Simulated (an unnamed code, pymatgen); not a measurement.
# An unknown phase: cell and symmetry from its lines

The list is the powder pattern of one crystalline phase, taken with neutrons of λ = 1 Å. Its formula is ZnBi2Ru2. Its calculated density is 10.94 g/cm³.

Calculated pattern (pymatgen): kinematic powder neutron diffraction, constant wavelength, bound coherent scattering lengths of natural elements, Lorentz factor 1/(sin² θ cos θ), nuclear scattering alone, no thermal factor. Listed are the 25 strongest lines between 0° and 45°, the first 20.

| 2θ (°) | d (Å) | I |
| --- | --- | --- |
| 8.576 | 6.6874 | 19.5 |
| 17.200 | 3.3437 | 7.3 |
| 18.243 | 3.1540 | 9.0 |
| 21.417 | 2.6909 | 100.0 |
| 23.918 | 2.4130 | 41.7 |
| 24.689 | 2.3387 | 78.8 |
| 25.175 | 2.2943 | 44.5 |
| 25.899 | 2.2312 | 49.6 |
| 25.924 | 2.2291 | 21.6 |
| 27.329 | 2.1165 | 4.0 |
| 30.247 | 1.9165 | 21.2 |
| 31.257 | 1.8560 | 4.6 |
| 33.078 | 1.7565 | 14.4 |
| 33.342 | 1.7429 | 30.8 |
| 35.541 | 1.6382 | 39.5 |
| 36.971 | 1.5770 | 22.3 |
| 37.176 | 1.5686 | 19.7 |
| 38.267 | 1.5255 | 4.4 |
| 38.743 | 1.5074 | 14.5 |
| 42.233 | 1.3879 | 34.1 |

Q: What are the crystal system, the lattice parameters and the possible space groups?

The lines index on orthorhombic axes, where 1/d² = h²/a² + k²/b² + l²/c². Least squares over the listed lines gives 1/a² = 0.050216, 1/b² = 0.005590 and 1/c² = 0.082299 Å⁻².

```
2θ (°)  1/d² obs  hkl  1/d² calc
 8.576   0.02236  020    0.02236
17.200   0.08944  040    0.08944
18.243   0.10053  130    0.10053
21.417   0.13810  111    0.13811
23.918   0.17175  041    0.17174
24.689   0.18282  131    0.18283
25.175   0.18997  150    0.18997
25.899   0.20087  200    0.20086
25.924   0.20125  060    0.20125
27.329   0.22323  220    0.22323
30.247   0.27228  151    0.27227
31.257   0.29030  240    0.29031
33.078   0.32414  170    0.32414
33.342   0.32919  002    0.32919
35.541   0.37260  241    0.37261
36.971   0.40212  260    0.40212
37.176   0.40643  171    0.40644
38.267   0.42973  132    0.42972
38.743   0.44008  081    0.44008
42.233   0.51916  152    0.51917
```

Cell: a = 4.4625 Å, b = 13.3747 Å, c = 3.4858 Å; volume 208.0 Å³. The axes may be named in another order, which changes the symbols below.

All indices obey h+k=2n, so the lattice is C-centred (C). The space group sets no further condition on zones or rows. Absences alone leave C222, Cmm2, C2mm, Cm2m and Cmmm; intensities must choose among them. The listed lines don't settle it: they also obey conditions that the true group lacks (for one, h0l: l=2n), since the lines that break them are weak, overlapped or out of range. Groups such as Cmc2_1, C2cm, Cmcm and C222_1, each with conditions of its own, can't be excluded from this list.

Z = ρV/(1.6605 M) = 10.94 × 208.0/(1.6605 × 685.51) = 2.00, so Z = 2.

The structure behind the pattern is ZnBi₂Ru₂ in Cmmm (no. 65):

| site | atom | x | y | z |
| --- | --- | --- | --- | --- |
| 4j | Bi | 0 | 0.3595 | 1/2 |
| 4i | Ru | 0 | 0.1893 | 0 |
| 2a | Zn | 0 | 0 | 0 |

The structure is made up (other elements in a known structure type) and was relaxed with DFT (PBE) in that symmetry; it need not be stable.

Wall times of the underlying runs (ZnBi2Ru2), all on 4 threads of Intel Xeon Platinum 8488C (Sapphire Rapids), shared host:

| program | run | level | atoms | k-mesh | cutoff | wall time |
| --- | --- | --- | --- | --- | --- | --- |
| pymatgen | neutron powder pattern | – | – | – | – | 1.4 s |
| unnamed code | cell relaxation | PBE | 5 | 7×7×7 | 420 eV | 76 s |

[Logs are printed without paths, hosts, clocks, repeated set-up lines and the standing remarks that a program may print on its own settings, such as how far it seeks lower states.]

[A formula made up here can match a known compound.]
